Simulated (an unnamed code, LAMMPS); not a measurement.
# Ni34Al66 (at. %) with crystalline order left by the classical run (62 atoms): cheaper and dearer calculations compared, part 2 of 3

Aim: see how far forces, energy and pressure of Ni34Al66 (at. %) with crystalline order left by the classical run (62 atoms) move when the settings change, and what each change costs. A setting counts as converged where the r.m.s. difference of forces stays under 1 % of the r.m.s. force.

unnamed code; Kohn-Sham DFT, PBE, PAW (set soft_2), plane waves.

The cell: 21 Ni and 41 Al. The quench rate of 5 K/ps is orders of magnitude faster than experiment. The starting topology of bonds comes from the classical model.

So far. Step 3 (Plane-wave single point): The r.m.s. force component of 0.58 eV/Å and the pressure of -0.13 GPa set the scale for the differences below.

## 4. Γ point alone

Γ alone is the cheapest sampling; it is sound only if the cell is large enough.

The input, input.yaml:

```yaml
crystal:
  lattice:
    - [9.62399, 0.0, 0.0]
    - [0.0, 9.62399, 0.0]
    - [0.0, 0.0, 9.62399]
  atoms:
    [... the 62 atom lines of step 3 ...]
magnetization:
  spin_polarized: true
kpoints:
  mp_grid: { grid: [1, 1, 1] }
hamiltonian:
  xc: pbe
scf:
  occupations: { method: fermi_dirac, width: 0.1 }
  lower_state_search: "off"
output:
  forces: true
  stress: true
  populations: true
  dos:
    method: { smearing: { sigma: 0.1 } }
    de: 0.1
    projected: { site_lists: { Al: [Al], Ni: [Ni] } }
  eigenvalues: true
```

The run is started by

```console
$ dft run input.yaml --threads 8 --pin off --max-ram 15872MiB --backend cpu --events-out ev --progress --plain --runs-dir out
```

Numbers of over 12 decimals in the logs are rounded to 6 here.

Log:

```text
[...]
Crystal: 62 atoms, lattice volume = 891.385 Å³
Basis set: ecut = 420 eV, 17365 PW (Γ), exchange–correlation on 144×144×144 points (8 copies of the dense FFT grid, shifted against one another)
Bands: 319, of which v1, the nominal top of the filled ones, is band 251 counted from 1 (250 counted from 0)
Symmetry: 1 space group operations
[...]
k-points: 1
[...]
Starting moments: Σ|m| = 12.6 μB on 21 of 62 sites
[...]
SCF iter   1: F=—  HF=-144709.810219 eV  |F-HF|=—  |Δ(HF+E_count)|=         —  Δρ=9.54e-2 (↑3.20e-2 ↓9.54e-2)  dr2=1.99e2  dr2_m=9.24e0  M=1.752 μB ∫|m|=2.767 μB  β_m=0.30  ethr=3.10e-3  ⟨swp⟩=6.0  Hψ=2548  notcnv=0  defer=56
[...]
SCF iter  39: F=-144686.643981 eV  HF=-144686.643981 eV  |F-HF|=4.34e-8  |Δ(HF+E_count)|=   2.56e-9  Δρ=1.23e-6 (↑1.23e-6 ↓1.18e-6)  dr2=4.40e-8  dr2_m=4.30e-10  M=0.000 μB ∫|m|=0.000 μB  ethr=2.10e-12  ⟨swp⟩=1.5  Hψ=1676  notcnv=0
[...]
SCF 1 converged in 39 iterations: F = -144686.643981 eV  dr2 = 4.40e-8
[...]
SCF converged after 39 iterations
Magnetization: 0.0001 μB (250.5000 up, 250.5000 down)
Absolute magnetization: 0.0001 μB (∫|ρ↑−ρ↓|, with the PAW one-centre terms)
[...]
Per-site moments (μB) at R_I (Å): [(3.164879559143009e-6, 1.018777), (1.7074681245661635e-6, 0.997643), (3.2559230782650923e-7, 0.948060), (2.0799342578884023e-6, 1.019375), (1.19057808172805e-6, 0.972946), [...]
Free energy (F): -144686.643981 eV
[...]
Internal energy: -144685.549478 eV  (E = F + TS)
E sigma→0 (E₀):  -144686.096729 eV
Entropy (-TS):   -1.094504 eV (-17.653 meV/atom)
Fermi energy:    10.312859 eV
[...]
--- Forces (eV/Å), atoms counted from 1 ---
  atom   1  Ni    -0.23455932     0.35504926    -0.29823657
  atom   2  Ni     0.20038635     0.15614818    -0.46447673
  atom   3  Ni     0.51324885    -1.70591853    -0.65440931
  atom   4  Ni     0.00243403     0.31743234    -0.12084471
  atom   5  Ni    -0.43895586    -0.60194907    -0.42086391
  atom   6  Ni    -0.46469393     0.62843592    -0.03627578
  atom   7  Ni    -0.93467753     0.15835309     0.07582022
  atom   8  Ni     0.46095430     1.12244693    -0.05649543
  atom   9  Ni     1.26807585     0.15360915    -0.78618306
  atom  10  Ni     1.46946562    -0.35864217     1.25261606
  atom  11  Ni    -0.50879021     1.05083094    -0.03461163
  atom  12  Ni    -0.04937417    -0.79378045     0.48952995
  atom  13  Ni     0.72039454    -0.70257889    -0.36425882
  atom  14  Ni    -0.59238166    -0.01550436    -0.02107403
[...]
atom  61  Al    -0.81174014    -0.92641710     0.41361454
  atom  62  Al     0.36968460     0.48739960    -0.03201228
  max |Σ_I F_I| component: 1.87e-5 eV/Å
--- Stress (GPa, compression-positive) ---
       -1.887785       0.012117       0.760662
        0.012117       0.983719      -0.658682
        0.760662      -0.658682       0.536875
  P = ⅓ Tr σ = -0.1224 GPa (-1.224 kbar)
--- Band table (eV) ---
[...]
--- Löwdin populations: 62 sites ---
  site symbol       q [e]    m [muB]
     0     Ni     17.4912     0.0000
     1     Ni     17.4782     0.0000
     2     Ni     17.5294     0.0000
[...]
61     Al      3.1928     0.0000
  spilling = 0.008731 (of n_electrons = 501.000000)
```

Elapsed: 25 s, on 8 threads of Arm Neoverse V2, shared host; peak memory 1.9 GiB; 3.2 min of CPU time.

Forces differ from the reference by 124 meV/Å r.m.s., 21 % of their size, far over a tolerance of 1 %; the energy by -3.4 meV/atom. The setting is coarser than the default on purpose.

## 5. Support functions medium

With localised support functions most steps grow linearly with size, though the diagonalisation grows faster unless the density matrix is cut; this run measures error and cost at this size. The level medium gives here a grid of 48×48×48 points and a radius of 3.73 Å.

This step: Kohn-Sham DFT, PBE, PAW (set soft_2), localised support functions (medium) (unnamed code).

input.yaml, the sections that differ from step 4:

```yaml
kpoints:
  mp_grid: { grid: [2, 2, 2] }
scf:
  occupations: { method: fermi_dirac, width: 0.1 }
  eigensolver: { kind: { support_functions: { accuracy: medium } } }
  max_iter: 150
  lower_state_search: "off"
output:
  forces: true
  stress: true
# crystal, magnetization, hamiltonian: as in step 4
```

Log:

```text
Warning: scf.eigensolver.kind.support_functions: disabling space-group detection — the functions' gradient is summed over unrotated k-points, so no spatial operation reduces the k-mesh or symmetrises the density; time reversal is kept, so that k and −k are solved as one point where they differ and the mesh holds both, and exact exchange and, on two spinor components, a DFT+U term hold to it where the run has them: [...]
settings of this run that can trade accuracy for cost: scf.eigensolver.kind.support_functions [...]
no check for spin states of lower energy is made in this run (scf.lower_state_search: off)
[...]
Crystal: 62 atoms, lattice volume = 891.385 Å³
Basis set: ecut = 420 eV, 17365 PW (Γ), exchange–correlation on 144×144×144 points (8 copies of the dense FFT grid, shifted against one another)
Bands: 309, of which v1, the nominal top of the filled ones, is band 251 counted from 1 (250 counted from 0)
Symmetry: 1 space group operations
k-points: 8
[...]
Starting moments: Σ|m| = 12.6 μB on 21 of 62 sites
Other spin states: not tried
[...]
Eigensolver: Support functions (medium, 48×48×48 points, laid for a spacing of at most 0.228497 Å, radius 3.731740 Å, 1 species' potentials softened for the grid, 1 wholly corrected for its errors in the mean over positions, 2 with the egg-box correction, energy correction by stochastic trace)
[...]
SCF iter   1: F=—  HF=-144687.434986 eV  |F-HF|=—  |Δ(HF+E_count)|=         —  Δρ=1.07e-1 (↑3.95e-2 ↓1.07e-1)  dr2=2.39e2  dr2_m=1.00e1  M=1.438 μB ∫|m|=2.256 μB  β_m=0.30  ethr=1.00e-1
[...]
SCF iter   2: F=—  HF=-144698.816217 eV  |F-HF|=—  |Δ(HF+E_count)|=    1.14e1  Δρ=5.83e-2 (↑5.83e-2 ↓2.68e-2)  dr2=3.93e1  dr2_m=3.17e0  M=2.491 μB ∫|m|=3.717 μB  β_m=0.30  ethr=4.76e-2
[...]
SCF iter  10: F=—  HF=-144686.412191 eV  |F-HF|=—  |Δ(HF+E_count)|=   2.98e-2  Δρ=4.96e-3 (↑2.52e-3 ↓4.96e-3)  dr2=4.10e-2  dr2_m=1.13e-1  M=0.455 μB ∫|m|=0.929 μB  β_m=0.45  ethr=1.09e-5
[...]
SCF iter  12: F=—  HF=-144686.440040 eV  |F-HF|=—  |Δ(HF+E_count)|=   1.16e-2  Δρ=2.29e-3 (↑9.26e-4 ↓2.29e-3)  dr2=3.57e-2  dr2_m=1.49e-2  M=0.277 μB ∫|m|=0.602 μB  β_m=1.20  ethr=1.08e-6  κ⁻¹=3.2e-1(r=2)
[...]
SCF iter  27: F=—  HF=-144686.473281 eV  |F-HF|=—  |Δ(HF+E_count)|=   8.25e-4  Δρ=2.20e-6 (↑1.68e-6 ↓2.20e-6)  dr2=6.84e-8  dr2_m=1.30e-8  M=-0.000 μB ∫|m|=0.001 μB  β_m=0.69  ethr=4.93e-11  κ⁻¹=1.5e-4(r=8)
SCF iter  28: F=-144686.474060 eV  HF=-144686.474060 eV  |F-HF|=1.75e-7  |Δ(HF+E_count)|=   7.80e-4  Δρ=3.44e-6 (↑3.44e-6 ↓2.25e-6)  dr2=2.61e-7  dr2_m=7.50e-9  M=0.000 μB ∫|m|=0.001 μB  ethr=1.37e-11
[...]
SCF 1 converged in 28 iterations: F = -144686.511524 eV  dr2 = 2.61e-7
[...]
this state was not tested for a lower state beside it, because the mixer in use, unlike msr1, does not test its closes by its own steps (another_mixer; see scf.mixing.algorithm and scf.lower_state_search)
SCF converged after 28 iterations
Magnetization: 0.0002 μB (250.5001 up, 250.4999 down)
Absolute magnetization: 0.0011 μB (∫|ρ↑−ρ↓|, with the PAW one-centre terms)
[...]
Per-site moments (μB) at R_I (Å): [(1.2947128479070198e-6, 1.018777), (7.634797848377002e-6, 0.997643), (1.527885938930567e-5, 0.948060), (-2.1882441508729788e-6, 1.019375), (1.6286148633297211e-6, 0.972946), [...]
Free energy (F): -144686.511524 eV
[...]
Internal energy: -144685.601381 eV  (E = F + TS)
E sigma→0 (E₀):  -144686.056452 eV
Entropy (-TS):   -0.910143 eV (-14.680 meV/atom)
Fermi energy:    10.711774 eV
[...]
Σ components = -144686.511524   (vs F -144686.511524, Δ=0.00e0)
--- Forces (eV/Å), atoms counted from 1 ---
  atom   1  Ni    -0.45347801     0.44922743    -0.27279009
  atom   2  Ni     0.25368910     0.19423080    -0.46368443
  atom   3  Ni     0.52018780    -1.64120684    -0.53981416
  atom   4  Ni     0.01823353     0.26456216    -0.14187851
[...]
atom  62  Al     0.32726874     0.40480779     0.17332538
  max |Σ_I F_I| component: 3.21e-3 eV/Å
--- Stress (GPa, compression-positive) ---
       -3.008724       0.895925       0.667862
        0.895925       2.620632      -0.860119
        0.667865      -0.860118       0.017929
  P = ⅓ Tr σ = -0.1234 GPa (-1.234 kbar)
--- Band table (eV; the first three rows and the last of 16) ---
[...]
guard bands above this table: 40 of the run's 309 bands (output.publish_guard_bands: true publishes all)
[...]
```

Run time: 3.1 min. Hardware: 8 threads; peak memory 2.5 GiB; 23 min of CPU time.

The program notes that the band table was not solved further than the SCF left it, the stability of the SCF solution was not settled and it switched symmetry off.

Keys that differ from the reference: support_functions.accuracy = "medium" and scf.max_iter = 150.

Forces differ from the reference by 0.59 meV/Å r.m.s., 0.10 % of their size, well within a tolerance of 1 %; the energy by -1.2 meV/atom.

## 6. Functional LDA

LDA has no gradient correction and tends to overbind.

This step: Kohn-Sham DFT, LDA, PAW (set soft_2), plane waves (unnamed code).

input.yaml, the sections that differ from step 5:

```yaml
hamiltonian:
  xc: lda
scf:
  occupations: { method: fermi_dirac, width: 0.1 }
  lower_state_search: "off"
output:
  forces: true
  stress: true
  populations: true
  dos:
    method: { smearing: { sigma: 0.15 } }
    de: 0.1
    projected: { site_lists: { Al: [Al], Ni: [Ni] } }
  eigenvalues: true
# crystal, magnetization, kpoints: as in step 5
```

Log:

```text
[...]
Crystal: 62 atoms, lattice volume = 891.385 Å³
Basis set: ecut = 420 eV, 17365 PW (Γ)
Bands: 319, of which v1, the nominal top of the filled ones, is band 251 counted from 1 (250 counted from 0)
Symmetry: 1 space group operations
[...]
k-points: 8
[...]
Starting moments: Σ|m| = 12.6 μB on 21 of 62 sites
[...]
SCF iter   1: F=—  HF=-142311.936345 eV  |F-HF|=—  |Δ(HF+E_count)|=         —  Δρ=9.73e-2 (↑3.14e-2 ↓9.73e-2)  dr2=2.17e2  dr2_m=9.92e0  M=1.469 μB ∫|m|=2.271 μB  β_m=0.30  ethr=3.10e-3  ⟨swp⟩=6.4  Hψ=21164  notcnv=0  defer=257
[...]
SCF iter   3: F=—  HF=-142290.936444 eV  |F-HF|=—  |Δ(HF+E_count)|=    4.96e0  Δρ=3.60e-2 (↑1.29e-2 ↓3.60e-2)  dr2=4.34e1  dr2_m=2.87e0  M=1.244 μB ∫|m|=2.149 μB  β_m=0.30  ethr=3.10e-3  ⟨swp⟩=2.7  Hψ=8685  notcnv=0  defer=424
[...]
SCF iter  10: F=—  HF=-142283.488154 eV  |F-HF|=—  |Δ(HF+E_count)|=   1.89e-2  Δρ=6.11e-3 (↑1.89e-3 ↓6.11e-3)  dr2=1.35e-1  dr2_m=1.28e-1  M=0.410 μB ∫|m|=0.794 μB  β_m=0.30  ethr=4.35e-6  ⟨swp⟩=2.0  Hψ=6868  notcnv=0  defer=394
[...]
SCF iter  12: F=—  HF=-142283.528295 eV  |F-HF|=—  |Δ(HF+E_count)|=   2.39e-2  Δρ=4.99e-3 (↑1.38e-3 ↓4.99e-3)  dr2=2.55e-1  dr2_m=4.30e-2  M=0.228 μB ∫|m|=0.472 μB  β_m=0.54  ethr=1.74e-6  ⟨swp⟩=2.0  Hψ=8944  notcnv=0  defer=394
[...]
SCF iter  31: F=-142283.522447 eV  HF=-142283.522447 eV  |F-HF|=3.23e-9  |Δ(HF+E_count)|=   1.78e-9  Δρ=5.88e-7 (↑4.16e-7 ↓5.88e-7)  dr2=4.58e-9  dr2_m=5.37e-10  M=-0.000 μB ∫|m|=0.000 μB  β_m=0.20  ethr=2.73e-12  ⟨swp⟩=1.0  Hψ=11406  notcnv=0
SCF iter  32: F=-142283.522447 eV  HF=-142283.522447 eV  |F-HF|=1.16e-10  |Δ(HF+E_count)|=  5.53e-10  Δρ=2.97e-7 (↑2.11e-7 ↓2.97e-7)  dr2=3.69e-10  dr2_m=3.73e-10  M=-0.000 μB ∫|m|=0.000 μB  ethr=1.00e-12  ⟨swp⟩=1.0  Hψ=10087  notcnv=0
[...]
SCF 1 converged in 32 iterations: F = -142283.522447 eV  dr2 = 3.69e-10
[...]
SCF converged after 32 iterations
Magnetization: -0.0000 μB (250.5000 up, 250.5000 down)
Absolute magnetization: 0.0000 μB (∫|ρ↑−ρ↓|, with the PAW one-centre terms)
[...]
Per-site moments (μB) at R_I (Å): [(-1.2984858109063578e-6, 1.018777), (-1.5254883752068617e-6, 0.997643), (-1.5299450961125233e-6, 0.948060), (-9.811752614628018e-7, 1.019375), (-8.998001192294829e-7, 0.972946), [...]
Free energy (F): -142283.522447 eV
[...]
Internal energy: -142282.613253 eV  (E = F + TS)
E sigma→0 (E₀):  -142283.067850 eV
Entropy (-TS):   -0.909194 eV (-14.664 meV/atom)
Fermi energy:    10.435499 eV
[...]
Σ components = -142283.522447   (vs F -142283.522447, Δ=0.00e0)
--- Forces (eV/Å), atoms counted from 1 ---
  atom   1  Ni    -0.39201750     0.40112535    -0.24675306
  atom   2  Ni     0.25169843     0.20442939    -0.31533138
  atom   3  Ni     0.48894460    -1.35706037    -0.34022836
  atom   4  Ni    -0.00603823     0.30517779    -0.15500402
[...]
atom  62  Al     0.17454255     0.37310119     0.42503184
  max |Σ_I F_I| component: 1.60e-5 eV/Å
--- Stress (GPa, compression-positive) ---
       -9.513554       0.975404       0.643647
        0.975404      -4.502673      -0.827591
        0.643647      -0.827591      -7.000030
  P = ⅓ Tr σ = -7.0054 GPa (-70.054 kbar)
--- Band table (eV; the first three rows and the last of 16) ---
[...]
--- Löwdin populations: 62 sites ---
  site symbol       q [e]    m [muB]
     0     Ni     17.5397    -0.0000
     1     Ni     17.5358    -0.0000
     2     Ni     17.5816    -0.0000
[...]
61     Al      3.1399     0.0000
  spilling = 0.008769 (of n_electrons = 501.000000)
```

The job ended after 2.8 min (8 threads; peak memory 10 GiB; 22 min of CPU time).

Forces differ from the reference by 136 meV/Å r.m.s., 23 % of their size; the pressure by -6.9 GPa.

## 7. Cutoff 300 eV

The basis is cut, and this run measures the price in accuracy. It goes from 420 to 300 eV.

This step: Kohn-Sham DFT, PBE, PAW (set soft_2), plane waves (unnamed code).

input.yaml: that of step 6 with these lines changed.

```diff
@@ -12,3 +12,3 @@
 hamiltonian:
-  xc: lda
+  xc: pbe
 scf:
@@ -25 +25,3 @@
   eigenvalues: true
+basis:
+  ecutwfc: "300 eV"
```

Log:

```text
Warning: basis.ecutwfc = 300 eV is below the records' recommended 420 eV, and the density's cutoff is lower with it unless basis.ecutrho_ratio is high enough to keep the records' density cutoff: compare with a run at a higher cutoff
[...]
Crystal: 62 atoms, lattice volume = 891.385 Å³
Basis set: ecut = 300 eV, 10443 PW (Γ), exchange–correlation on 120×120×120 points (8 copies of the dense FFT grid, shifted against one another)
Bands: 319, of which v1, the nominal top of the filled ones, is band 251 counted from 1 (250 counted from 0)
Symmetry: 1 space group operations
[...]
k-points: 8
[...]
Starting moments: Σ|m| = 12.6 μB on 21 of 62 sites
[...]
SCF iter   1: F=—  HF=-144705.240183 eV  |F-HF|=—  |Δ(HF+E_count)|=         —  Δρ=1.00e-1 (↑3.42e-2 ↓1.00e-1)  dr2=2.19e2  dr2_m=9.76e0  M=1.505 μB ∫|m|=2.364 μB  β_m=0.30  ethr=3.10e-3  ⟨swp⟩=6.1  Hψ=20462  notcnv=0  defer=232
[...]
SCF iter  33: F=-144679.049472 eV  HF=-144679.049472 eV  |F-HF|=3.00e-9  |Δ(HF+E_count)|=  6.98e-10  Δρ=3.86e-7 (↑3.86e-7 ↓2.53e-7)  dr2=3.15e-9  dr2_m=1.38e-10  M=-0.000 μB ∫|m|=0.000 μB  ethr=1.19e-12  ⟨swp⟩=1.0  Hψ=12637  notcnv=0
[...]
SCF 1 converged in 33 iterations: F = -144679.049472 eV  dr2 = 3.15e-9
[...]
SCF converged after 33 iterations
Magnetization: -0.0000 μB (250.5000 up, 250.5000 down)
Absolute magnetization: 0.0000 μB (∫|ρ↑−ρ↓|, with the PAW one-centre terms)
[...]
Per-site moments (μB) at R_I (Å): [(-8.358515498555492e-7, 1.018777), (-8.970722915653117e-7, 0.997643), (-9.340515439571312e-7, 0.948060), (-6.448981921355823e-7, 1.019375), (-5.993686766642285e-7, 0.972946), [...]
Free energy (F): -144679.049472 eV
[...]
Internal energy: -144678.139970 eV  (E = F + TS)
E sigma→0 (E₀):  -144678.594721 eV
Entropy (-TS):   -0.909502 eV (-14.669 meV/atom)
Fermi energy:    10.704357 eV
[...]
--- Forces (eV/Å), atoms counted from 1 ---
  atom   1  Ni    -0.46548145     0.44940999    -0.30975402
  atom   2  Ni     0.29223581     0.21113617    -0.49990938
  atom   3  Ni     0.51150595    -1.65199431    -0.53442739
  atom   4  Ni     0.00752904     0.27046836    -0.13240581
  atom   5  Ni    -0.43595681    -0.64861235    -0.58441792
  atom   6  Ni    -0.59542437     0.43600004     0.01471614
  atom   7  Ni    -0.85475415     0.09249154     0.22993000
  atom   8  Ni     0.45592477     1.10940592     0.06501520
  atom   9  Ni     1.05417359     0.28925847    -0.67268626
  atom  10  Ni     1.52548608    -0.29155305     1.34129107
  atom  11  Ni    -0.47751103     1.26053879    -0.13449327
  atom  12  Ni    -0.14833294    -0.76931342     0.14484036
  atom  13  Ni     0.70262664    -0.79313001    -0.54298770
  atom  14  Ni    -0.56153290    -0.03117890     0.08814449
[...]
atom  61  Al    -0.65950675    -1.04769418     0.52524243
  atom  62  Al     0.34438496     0.42384177     0.13867123
  max |Σ_I F_I| component: 3.55e-5 eV/Å
--- Stress (GPa, compression-positive) ---
       -2.208176       0.863875       0.680509
        0.863875       3.602372      -0.858454
        0.680509      -0.858454       0.894317
  P = ⅓ Tr σ = 0.7628 GPa (7.628 kbar)
--- Band table (eV; the first three rows and the last of 16) ---
[...]
--- Löwdin populations: 62 sites ---
  site symbol       q [e]    m [muB]
     0     Ni     17.5428    -0.0000
     1     Ni     17.5381    -0.0000
     2     Ni     17.5856    -0.0000
[...]
61     Al      3.1425    -0.0000
  spilling = 0.008492 (of n_electrons = 501.000000)
```

Elapsed: 1.8 min, on 8 threads; peak memory 6.6 GiB; 14 min of CPU time.

The program notes that the cutoff lies under the one recommended for these potentials.

Forces differ from the reference by 26 meV/Å r.m.s., 4.5 % of their size, over a tolerance of 1 %; the energy by +119 meV/atom and the pressure by +0.89 GPa. The setting is coarser than the default on purpose.

(Continued in part 3 of 3.)

[Logs are printed without paths, hosts, clocks, repeated set-up lines and the standing remarks that a program may print on its own settings, such as how far it seeks lower states.]

[Hosts, paths, dates, database ids (printed as entryN), source tags and the programs' standing remarks are cut or masked in the printed files.]
